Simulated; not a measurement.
## Br on Ag(111): change of the work function

Aim: the work function of Ag(111) at several coverages of Br (fcc site), and the dipole that each adsorbate carries.

Main program and level: unnamed code; plane-wave DFT, PBE, built-in PAW.

**1. The starting structure**

The cell holds 4 atoms: 4 Ag. Cell: a = 2.892 Å, b = 2.892 Å, c = 25.084 Å, α = 90.0°, β = 90.0°, γ = 60.0°. Vacuum lies along c.

**2. The clean slab**

The bare slab comes first, as the zero from which every change is counted. The two lowest layers are held at bulk places and the upper ones relax. The dipole correction removes the false field that a one-sided slab makes across the periodic vacuum, so each face gets a flat vacuum level of its own.

The input, input.yaml:

```yaml
crystal:
  lattice:
    - [2.8920667351, 0.0, 0.0]
    - [1.4460333675, 2.504603262, 0.0]
    - [0.0, 0.0, 25.084087803]
  atoms:
    - { symbol: Ag, position: [0.0, 0.0, 0.3587931947] }
    - { symbol: Ag, position: [0.3333333333, 0.3333333333, 0.4529310649] }
    - { symbol: Ag, position: [0.6666666667, 0.6666666667, 0.5470689351] }
    - { symbol: Ag, position: [0.0, 0.0, 0.6412068053] }
kpoints:
  mp_grid: { grid: [12, 12, 1] }
hamiltonian:
  xc: pbe
scf:
  occupations: { method: fermi_dirac, width: 0.1 }
  convergence: { dr2_threshold: 1.0e-08 }
efield:
  axis: 3
  dipole_correction: true
  ramp_position: 0.97
  ramp_width: 0.06
relax:
  f_tol: 0.02
  max_steps: 60
  constraints: [{ sites: [0, 1] }]
output:
  write_potential: true
  write_density: true
  volumetric_format: npy
```

Started as:

```
dft run input.yaml --threads 4 --pin off --max-ram 16384MiB --backend cpu --events-out ev --progress --plain --runs-dir out
```

Numbers of over 12 decimals in the logs are rounded to 6 here.

Log:

```text
Engine: dft, x86_64-unknown-linux-gnu
Pseudopotentials: kind: paw
Pseudopotential: Ag, paw, valence charge 19, recommended cutoff 420 eV (normal), Ag.paw
Functional definition: PBE
  parameter kappa = 0.804
  parameter beta = 0.066725
  exchange = pbe_x(kappa = kappa, mu = beta*pi^2/3)
  correlation = pbe_c(beta = beta)
Crystal: 4 atoms, lattice volume = 181.696 Å³
Basis set: ecut = 420 eV, 3551 PW (Γ), exchange–correlation on 40×40×360 points (8 copies of the dense FFT grid, shifted against one another)
Bands: 46, of which v1, the nominal top of the filled ones, is band 38 counted from 1 (37 counted from 0)
Symmetry: 6 space group operations
k-points: 19 of 144 (time reversal used)
Non-local potential: Ag, projectors of the file, l = 0: 3, l = 1: 2, l = 2: 2, l = 3: 1
PAW form: soft (Blöchl's): semilocal exchange-correlation on the pseudo side does not see the compensation charge
PAW one-centre angular grid: Ag, 590 points (default); XC on 64 Gauss nodes
Initial density: superposition of atomic densities (neutral atoms: chi_scale 0, normalization atom), corrected by the library's trained network
Initial wavefunctions: pseudopotential atomic-orbital guess
Functional: x = pbe(κ = 0.804, μ = 0.219515), c = pbe(β = 0.066725)
SCF iter   1: F=—  HF=-30361.536039 eV  |F-HF|=—  |Δ(HF+E_count)|=         —  Δρ=1.43e-3  dr2=2.13e-2  ethr=1.77e-3  p=0.000 e·Å  D=2.60e-13 V/Å  ΔV_dip=-0.00 eV  dr2_dipole=1.52e-9  V_vac-E_F(+/−)=4.39/4.39 eV  ⟨swp⟩=7.4  Hψ=3672  notcnv=0  defer=12
efield: sawtooth ramp at fractional position 0.9700 (set: `efield.ramp_position`, or a place that a band, a saddle search or an elastic batch's reference lends), width 0.0600; the density the first Hamiltonian is built on has a dipole p = 0.000 e·Å; the dipole correction subtracts the counter field D = 2.60e-13 V/Å, which shifts the + side's vacuum level by -0.00 eV against the − side's; the planar-averaged density in the ramp window peaks in size at 3.3e-6 e/Å³
preconditioner: auto → LDOS  [metal: Δε(μ)=0.132 eV  Ē_g=9.346 eV  σ=0.100 eV  W_gap=0.32  n_scr=18 (ndim 8)  ℏωp=18.3 eV  f_vac=0.583  D(μ)=0.82/eV (n_scr^D=6)  β→1.0]
SCF iter   2: F=—  HF=-30361.540487 eV  |F-HF|=—  |Δ(HF+E_count)|=   4.45e-3  Δρ=1.71e-3  dr2=1.09e-2  ethr=2.80e-5  p=-0.000 e·Å  D=-9.71e-6 V/Å  ΔV_dip=0.00 eV  dr2_dipole=2.65e-10  V_vac-E_F(+/−)=4.43/4.43 eV  ⟨swp⟩=2.2  Hψ=1740  notcnv=0  defer=25
SCF iter   3: F=—  HF=-30361.538903 eV  |F-HF|=—  |Δ(HF+E_count)|=   1.58e-3  Δρ=5.15e-4  dr2=3.95e-4  ethr=1.43e-5  p=-0.000 e·Å  D=-2.42e-6 V/Å  ΔV_dip=0.00 eV  dr2_dipole=6.35e-10  V_vac-E_F(+/−)=4.45/4.45 eV  ⟨swp⟩=2.0  Hψ=1312  notcnv=0  defer=25
SCF iter   4: F=—  HF=-30361.538836 eV  |F-HF|=—  |Δ(HF+E_count)|=   6.70e-5  Δρ=7.08e-5  dr2=1.22e-5  ethr=5.20e-7  p=-0.000 e·Å  D=-1.66e-6 V/Å  ΔV_dip=0.00 eV  dr2_dipole=2.22e-10  V_vac-E_F(+/−)=4.45/4.45 eV  ⟨swp⟩=3.2  Hψ=1672  notcnv=0  defer=25
SCF iter   5: F=—  HF=-30361.538841 eV  |F-HF|=—  |Δ(HF+E_count)|=   4.57e-6  Δρ=2.65e-5  dr2=1.77e-6  ethr=1.60e-8  p=-0.000 e·Å  D=-6.24e-8 V/Å  ΔV_dip=0.00 eV  dr2_dipole=2.13e-12  V_vac-E_F(+/−)=4.45/4.45 eV  ⟨swp⟩=2.6  Hψ=1527  notcnv=0  defer=25
SCF iter   6: F=—  HF=-30361.538866 eV  |F-HF|=—  |Δ(HF+E_count)|=   2.56e-5  Δρ=9.20e-6  dr2=1.40e-7  ethr=2.33e-9  p=0.000 e·Å  D=9.55e-8 V/Å  ΔV_dip=-0.00 eV  dr2_dipole=5.77e-13  V_vac-E_F(+/−)=4.46/4.46 eV  ⟨swp⟩=2.2  Hψ=1219  notcnv=0  defer=25
SCF iter   7: F=—  HF=-30361.538866 eV  |F-HF|=—  |Δ(HF+E_count)|=   3.58e-8  Δρ=3.14e-6  dr2=2.09e-8  ethr=1.84e-10  p=0.000 e·Å  D=3.04e-8 V/Å  ΔV_dip=-0.00 eV  dr2_dipole=6.05e-13  V_vac-E_F(+/−)=4.46/4.46 eV  ⟨swp⟩=2.4  Hψ=1593  notcnv=0  defer=25
SCF iter   8: F=-30361.538866 eV  HF=-30361.538866 eV  |F-HF|=2.71e-9  |Δ(HF+E_count)|=   5.29e-9  Δρ=6.78e-7  dr2=5.64e-10  ethr=1.32e-11  p=-0.000 e·Å  D=-6.97e-9 V/Å  ΔV_dip=0.00 eV  dr2_dipole=1.63e-14  V_vac-E_F(+/−)=4.46/4.46 eV  ⟨swp⟩=8.7  Hψ=5215  notcnv=0
SCF 1 converged in 8 iterations: F = -30361.538866 eV  dr2 = 5.64e-10
  greatest PAW one-centre occupation: 1.000 electrons in one spin orbital (limit 2), on the Ag atom at site 1 (counted from 0), in its partial waves of l = 0
relax step   1: F+E_penalty+E_count = -30361.53886649 eV  Δ(F+E_penalty+E_count) = +0.000e0 eV  max|allowed force component| = 1.394e-1 eV/Å  Δτ_max = 0.0000 Å  (8 SCF iters, accepted)
Initial density: handed on by an earlier stage of this run
Initial wavefunctions: those handed on with the density
iter 1 solved again at ethr=1.65e-5 eV; its pass at ethr=3.10e-3 eV (dr2=1.25e-2 eV) is discarded
SCF iter   1: F=—  HF=-30361.545711 eV  |F-HF|=—  |Δ(HF+E_count)|=         —  Δρ=2.56e-3  dr2=1.12e-2  ethr=1.65e-5  p=-0.000 e·Å  D=-2.73e-8 V/Å  ΔV_dip=0.00 eV  dr2_dipole=8.08e-5  V_vac-E_F(+/−)=4.45/4.45 eV  ⟨swp⟩=2.0  Hψ=3443  notcnv=0  defer=33
efield: sawtooth ramp at fractional position 0.9700 (set: `efield.ramp_position`, or a place that a band, a saddle search or an elastic batch's reference lends), width 0.0600; the density the first Hamiltonian is built on has a dipole p = -0.000 e·Å; the dipole correction subtracts the counter field D = -2.73e-8 V/Å, which shifts the + side's vacuum level by +0.00 eV against the − side's; the planar-averaged density in the ramp window peaks in size at 6.5e-7 e/Å³
preconditioner: auto → LDOS  [metal: Δε(μ)=0.209 eV  Ē_g=9.267 eV  σ=0.100 eV  W_gap=0.48  n_scr=18 (ndim 8)  ℏωp=18.3 eV  f_vac=0.579  D(μ)=0.92/eV (n_scr^D=6)  β→1.0]
SCF iter   2: F=—  HF=-30361.545729 eV  |F-HF|=—  |Δ(HF+E_count)|=   1.82e-5  Δρ=2.20e-3  dr2=1.62e-2  ethr=1.47e-5  p=0.001 e·Å  D=1.26e-3 V/Å  ΔV_dip=-0.03 eV  dr2_dipole=1.53e-3  V_vac-E_F(+/−)=4.40/4.43 eV  ⟨swp⟩=2.1  Hψ=1485  notcnv=0  defer=33
SCF iter   3: F=—  HF=-30361.542237 eV  |F-HF|=—  |Δ(HF+E_count)|=   3.49e-3  Δρ=4.16e-4  dr2=3.20e-4  ethr=1.47e-5  p=-0.002 e·Å  D=-1.87e-3 V/Å  ΔV_dip=0.05 eV  dr2_dipole=4.02e-5  V_vac-E_F(+/−)=4.49/4.44 eV  ⟨swp⟩=2.0  Hψ=1399  notcnv=0  defer=33
SCF iter   4: F=—  HF=-30361.542206 eV  |F-HF|=—  |Δ(HF+E_count)|=   3.17e-5  Δρ=2.30e-4  dr2=1.11e-4  ethr=4.21e-7  p=-0.001 e·Å  D=-1.01e-3 V/Å  ΔV_dip=0.03 eV  dr2_dipole=2.24e-7  V_vac-E_F(+/−)=4.47/4.44 eV  ⟨swp⟩=2.2  Hψ=1528  notcnv=0  defer=33
SCF iter   5: F=—  HF=-30361.542194 eV  |F-HF|=—  |Δ(HF+E_count)|=   1.19e-5  Δρ=3.25e-5  dr2=3.43e-6  ethr=1.46e-7  p=-0.001 e·Å  D=-1.14e-3 V/Å  ΔV_dip=0.03 eV  dr2_dipole=7.57e-7  V_vac-E_F(+/−)=4.47/4.44 eV  ⟨swp⟩=2.0  Hψ=1327  notcnv=0  defer=33
SCF iter   6: F=—  HF=-30361.542212 eV  |F-HF|=—  |Δ(HF+E_count)|=   1.83e-5  Δρ=1.26e-5  dr2=3.00e-7  ethr=4.51e-9  p=-0.001 e·Å  D=-1.17e-3 V/Å  ΔV_dip=0.03 eV  dr2_dipole=8.74e-9  V_vac-E_F(+/−)=4.47/4.44 eV  ⟨swp⟩=2.0  Hψ=1297  notcnv=0  defer=33
SCF iter   7: F=—  HF=-30361.542212 eV  |F-HF|=—  |Δ(HF+E_count)|=   9.44e-8  Δρ=3.85e-6  dr2=3.51e-8  ethr=3.94e-10  p=-0.001 e·Å  D=-1.17e-3 V/Å  ΔV_dip=0.03 eV  dr2_dipole=2.80e-12  V_vac-E_F(+/−)=4.47/4.44 eV  ⟨swp⟩=2.0  Hψ=1501  notcnv=0  defer=33
SCF iter   8: F=-30361.542212 eV  HF=-30361.542212 eV  |F-HF|=2.99e-9  |Δ(HF+E_count)|=   2.52e-8  Δρ=8.95e-7  dr2=1.21e-9  ethr=1.32e-11  p=-0.001 e·Å  D=-1.16e-3 V/Å  ΔV_dip=0.03 eV  dr2_dipole=2.58e-11  V_vac-E_F(+/−)=4.47/4.44 eV  ⟨swp⟩=9.0  Hψ=5307  notcnv=0
SCF 2 converged in 8 iterations: F = -30361.542212 eV  dr2 = 1.21e-9
relax step   2: F+E_penalty+E_count = -30361.54221217 eV  Δ(F+E_penalty+E_count) = -3.346e-3 eV  max|allowed force component| = 5.879e-2 eV/Å  Δτ_max = 0.1208 Å  (8 SCF iters, accepted)
SCF iter   1: F=—  HF=-30361.543996 eV  |F-HF|=—  |Δ(HF+E_count)|=         —  Δρ=9.71e-4  dr2=1.77e-3  ethr=2.01e-5  p=-0.001 e·Å  D=-1.16e-3 V/Å  ΔV_dip=0.03 eV  dr2_dipole=5.25e-5  V_vac-E_F(+/−)=4.48/4.45 eV  ⟨swp⟩=3.8  Hψ=2048  notcnv=0  defer=33
efield: sawtooth ramp at fractional position 0.9700 (set: `efield.ramp_position`, or a place that a band, a saddle search or an elastic batch's reference lends), width 0.0600; the density the first Hamiltonian is built on has a dipole p = -0.001 e·Å; the dipole correction subtracts the counter field D = -1.16e-3 V/Å, which shifts the + side's vacuum level by +0.03 eV against the − side's; the planar-averaged density in the ramp window peaks in size at 7.8e-7 e/Å³
preconditioner: auto → LDOS  [metal: Δε(μ)=0.206 eV  Ē_g=9.288 eV  σ=0.100 eV  W_gap=0.47  n_scr=18 (ndim 8)  ℏωp=18.3 eV  f_vac=0.581  D(μ)=0.89/eV (n_scr^D=6)  β→1.0]
SCF iter   2: F=—  HF=-30361.544014 eV  |F-HF|=—  |Δ(HF+E_count)|=   1.81e-5  Δρ=9.28e-4  dr2=2.53e-3  ethr=2.33e-6  p=-0.002 e·Å  D=-1.70e-3 V/Å  ΔV_dip=0.04 eV  dr2_dipole=3.84e-5  V_vac-E_F(+/−)=4.50/4.46 eV  ⟨swp⟩=2.7  Hψ=1897  notcnv=0  defer=33
SCF iter   3: F=—  HF=-30361.543440 eV  |F-HF|=—  |Δ(HF+E_count)|=   5.74e-4  Δρ=1.90e-4  dr2=6.10e-5  ethr=2.33e-6  p=-0.001 e·Å  D=-6.14e-4 V/Å  ΔV_dip=0.02 eV  dr2_dipole=4.87e-6  V_vac-E_F(+/−)=4.47/4.45 eV  ⟨swp⟩=2.0  Hψ=1396  notcnv=0  defer=33
SCF iter   4: F=—  HF=-30361.543423 eV  |F-HF|=—  |Δ(HF+E_count)|=   1.78e-5  Δρ=8.92e-5  dr2=1.40e-5  ethr=8.03e-8  p=-0.001 e·Å  D=-8.67e-4 V/Å  ΔV_dip=0.02 eV  dr2_dipole=8.59e-9  V_vac-E_F(+/−)=4.47/4.45 eV  ⟨swp⟩=2.5  Hψ=1546  notcnv=0  defer=33
SCF iter   5: F=—  HF=-30361.543428 eV  |F-HF|=—  |Δ(HF+E_count)|=   5.44e-6  Δρ=1.46e-5  dr2=9.75e-7  ethr=1.84e-8  p=-0.001 e·Å  D=-8.27e-4 V/Å  ΔV_dip=0.02 eV  dr2_dipole=2.55e-7  V_vac-E_F(+/−)=4.47/4.45 eV  ⟨swp⟩=2.0  Hψ=1332  notcnv=0  defer=33
SCF iter   6: F=—  HF=-30361.543462 eV  |F-HF|=—  |Δ(HF+E_count)|=   3.41e-5  Δρ=4.76e-6  dr2=6.34e-8  ethr=1.28e-9  p=-0.001 e·Å  D=-8.00e-4 V/Å  ΔV_dip=0.02 eV  dr2_dipole=9.80e-9  V_vac-E_F(+/−)=4.47/4.45 eV  ⟨swp⟩=2.0  Hψ=1200  notcnv=0  defer=33
SCF iter   7: F=—  HF=-30361.543462 eV  |F-HF|=—  |Δ(HF+E_count)|=   2.80e-8  Δρ=1.89e-6  dr2=1.05e-8  ethr=1.32e-11  p=-0.001 e·Å  D=-7.97e-4 V/Å  ΔV_dip=0.02 eV  dr2_dipole=1.63e-11  V_vac-E_F(+/−)=4.47/4.45 eV  ⟨swp⟩=9.1  Hψ=5612  notcnv=0
SCF iter   8: F=-30361.543462 eV  HF=-30361.543462 eV  |F-HF|=9.75e-10  |Δ(HF+E_count)|=   4.10e-9  Δρ=4.65e-7  dr2=2.72e-10  ethr=1.32e-11  p=-0.001 e·Å  D=-7.96e-4 V/Å  ΔV_dip=0.02 eV  dr2_dipole=9.85e-14  V_vac-E_F(+/−)=4.47/4.45 eV  ⟨swp⟩=8.2  Hψ=5047  notcnv=0
SCF 3 converged in 8 iterations: F = -30361.543462 eV  dr2 = 2.72e-10
relax step   3: F+E_penalty+E_count = -30361.54346218 eV  Δ(F+E_penalty+E_count) = -1.250e-3 eV  max|allowed force component| = 3.526e-3 eV/Å  Δτ_max = 0.0437 Å  (8 SCF iters, accepted)
NSCF: frozen V_eff on 19 k-points
the band table was solved once a step of the walk had ended and its energy, with any forces and stress, was formed, with the checks that follow a solve (4634 applications of the Hamiltonian). They found nothing against the state; the energy, forces and stress were not computed again (output.eigenvalues in the input reference)
SCF converged after 8 iterations
Free energy (F): -30361.543462 eV
Harris-Foulkes:  -30361.543462 eV  (|F-HF|=9.75e-10)
Internal energy: -30361.511446 eV  (E = F + TS)
E sigma→0 (E₀):  -30361.527454 eV
Entropy (-TS):   -0.032016 eV (-8.004 meV/atom)
Fermi energy:    3.774940 eV
Dipole field:    D = -0.000797 V/Å  (p = -0.000800 e·Å, saw-weighted, corrected)
Work function:   Φ+ = 4.4694 eV   Φ− = 4.4494 eV
Levels:          The Fermi level and band energies are counted from a zero that moves with the ramp; work functions are not
--- Per-component energies (eV) ---
  E_band       = -1960.547775
  E_kinetic    = 2109.099075
  E_local      = -128020.276693  (includes V_loc(G=0)·N_el)
  E_nonlocal   = 320.756909
  E_hartree    = 63107.808708
  E_xc         = -738.272181
  E_vxc        = -937.843934  (∫ρ·V_xc dr)
  E_paw        = -15609.056264  (= ΣΔE_a)
  E_vpaw       = -1647.903650  (= ΣTr[D̂ρ^β])
  E_aug_tail   = 0.001306  (compensation charges beyond the density's cutoff)
  E_efield     = 0.000000  (sawtooth field / dipole correction)
  E_vefield    = 0.001582  (∫n·V_field dr)
  E_ewald      = 48468.427694
  E_smearing   = -0.032016  (= −TS)
  E_closure    = -0.000000  (closes the sum)
  Σ components = -30361.543462   (vs F -30361.543462, Δ=0.00e0)
--- Forces (eV/Å), atoms counted from 1 ---
  atom   1  Ag    -0.00000000     0.00000000    -0.13252267
  atom   2  Ag     0.00000000    -0.00000000     0.12981904
  atom   3  Ag    -0.00000000    -0.00000000     0.00352622
  atom   4  Ag    -0.00000000     0.00000000    -0.00082127
  max |Σ_I F_I| component: 1.31e-6 eV/Å
--- Band table (eV; the first three rows and the last of 19) ---
  k-point 0: bands = [... 34 lower, 0.3804, 0.4880, 0.4880, 0.7234, 0.7234, 2.7357, 3.9494, 7.7601, ... 4 higher]
  k-point 1: bands = [... 34 lower, 0.3192, 0.4035, 0.4876, 0.7293, 1.0045, 3.0032, 4.3438, 7.8970, ... 4 higher]
  k-point 2: bands = [... 34 lower, 0.1786, 0.4121, 0.4831, 0.7430, 1.5725, 3.6517, 5.3129, 8.3086, ... 4 higher]
  k-point 18: bands = [... 34 lower, 0.6631, 0.6714, 7.1502, 7.3285, 7.3357, 8.0731, 8.0825, 8.4313, ... 4 higher]
--- Relaxed structure (3 steps of the walk, 3 accepted, 0 SCFs on fresh bases) ---
  F+E_penalty+E_count = -30361.54346218 eV   max|allowed force component| = 3.526e-3 eV/Å
  atoms:
    - { symbol: Ag, position: [0.0, 0.0, 0.3587931947] }
    - { symbol: Ag, position: [0.333333, 0.333333, 0.452931] }
    - { symbol: Ag, position: [0.666667, 0.666667, 0.548158] }
    - { symbol: Ag, position: [2.5445411667508047e-18, -1.1400014543183414e-18, 0.644283] }
```

Elapsed: 22 s, on 4 threads of Intel Xeon Platinum 8259CL at 2.50GHz (Skylake/Cascade Lake), shared host; peak memory 0.6 GiB; 63 s of CPU time.

Relaxation path:

```
step  energy less that of the first step (eV)  largest force component (eV/Å)
   1                                   0.0000                          0.1394
   2                                  -0.0033                          0.0588
   3                                  -0.0046                          0.0035
```

The run keeps the 6 symmetry operations that it works with, so distortions that break them were not tested.

The atoms that moved most (Å):

```
atom     dx     dy     dz  length
 Ag4  0.000  0.000  0.077   0.077
 Ag3  0.000  0.000  0.027   0.027
```

The relaxed structure:

```cif
data_structure
_symmetry_space_group_name_H-M 'P 1'
_symmetry_Int_Tables_number 1
_cell_length_a 2.8921
_cell_length_b 2.8921
_cell_length_c 25.0841
_cell_angle_alpha 90.000
_cell_angle_beta 90.000
_cell_angle_gamma 60.000
_cell_volume 181.70
loop_
_atom_site_label
_atom_site_type_symbol
_atom_site_fract_x
_atom_site_fract_y
_atom_site_fract_z
_atom_site_occupancy
Ag1 Ag 0.00000 0.00000 0.35879 1
Ag2 Ag 0.33333 0.33333 0.45293 1
Ag3 Ag 0.66667 0.66667 0.54816 1
Ag4 Ag 0.00000 0.00000 0.64428 1
```

Numbers from this step:

```
energy at zero smearing   : -30361.5275 eV
work function, upper face : 4.469 eV
dipole along the normal   : -8.00e-4 e·Å
```

Running mean over 2.361 Å of the planar mean; the ramp of the sawtooth is left out. The electron's electrostatic potential energy less the Fermi level by z:

z (Å), electron's electrostatic potential energy less the Fermi level (eV) and a bar from the least value:
```
      3.5       4.45 ##############################
      4.0       4.45 ##############################
      4.5       4.45 ##############################
      5.0       4.44 ##############################
      5.5       4.43 ##############################
      6.0       4.38 ##############################
      6.5       4.19 #############################
      7.0       3.48 ###########################
      7.5       1.20 #####################
      8.0      -2.25 ###########
      8.5      -4.95 ###
      9.0      -5.85 #
      9.5      -6.00 
     10.0      -6.03 
     10.5      -6.04 
     11.0      -6.05 
     11.5      -6.03 
     12.0      -5.92 
     12.5      -5.85 #
     13.0      -5.89 
     13.5      -5.99 
     14.0      -5.97 
     14.5      -5.78 #
     15.0      -5.68 #
     15.5      -5.78 #
     16.0      -5.86 #
     16.5      -5.38 ##
     17.0      -3.28 ########
     17.5       0.15 ##################
     18.0       2.97 ##########################
     18.5       4.08 #############################
     19.0       4.36 ##############################
     19.5       4.44 ##############################
     20.0       4.46 ##############################
     20.5       4.47 ##############################
     21.0       4.47 ##############################
     21.5       4.47 ##############################
     22.0       4.47 ##############################
```

The relaxation took 3 steps and lowered the energy by 0.0046 eV; the largest force on the free atoms ends at 0.0035 eV/Å.

The work function of the upper face is 4.47 eV.

(Part 1 of 4 ends here.)

[Logs are printed without paths, hosts, clocks, repeated set-up lines and the standing remarks that a program may print on its own settings, such as how far it seeks lower states.]

[Hosts, paths, dates, database ids (printed as entryN), source tags and the programs' standing remarks are cut or masked in the printed files.]

[Maps of the electrostatic potential energy from the program leave out the sawtooth potential of an applied field or a dipole correction, so their vacuum need not be flat; planar profiles and work functions include it.]
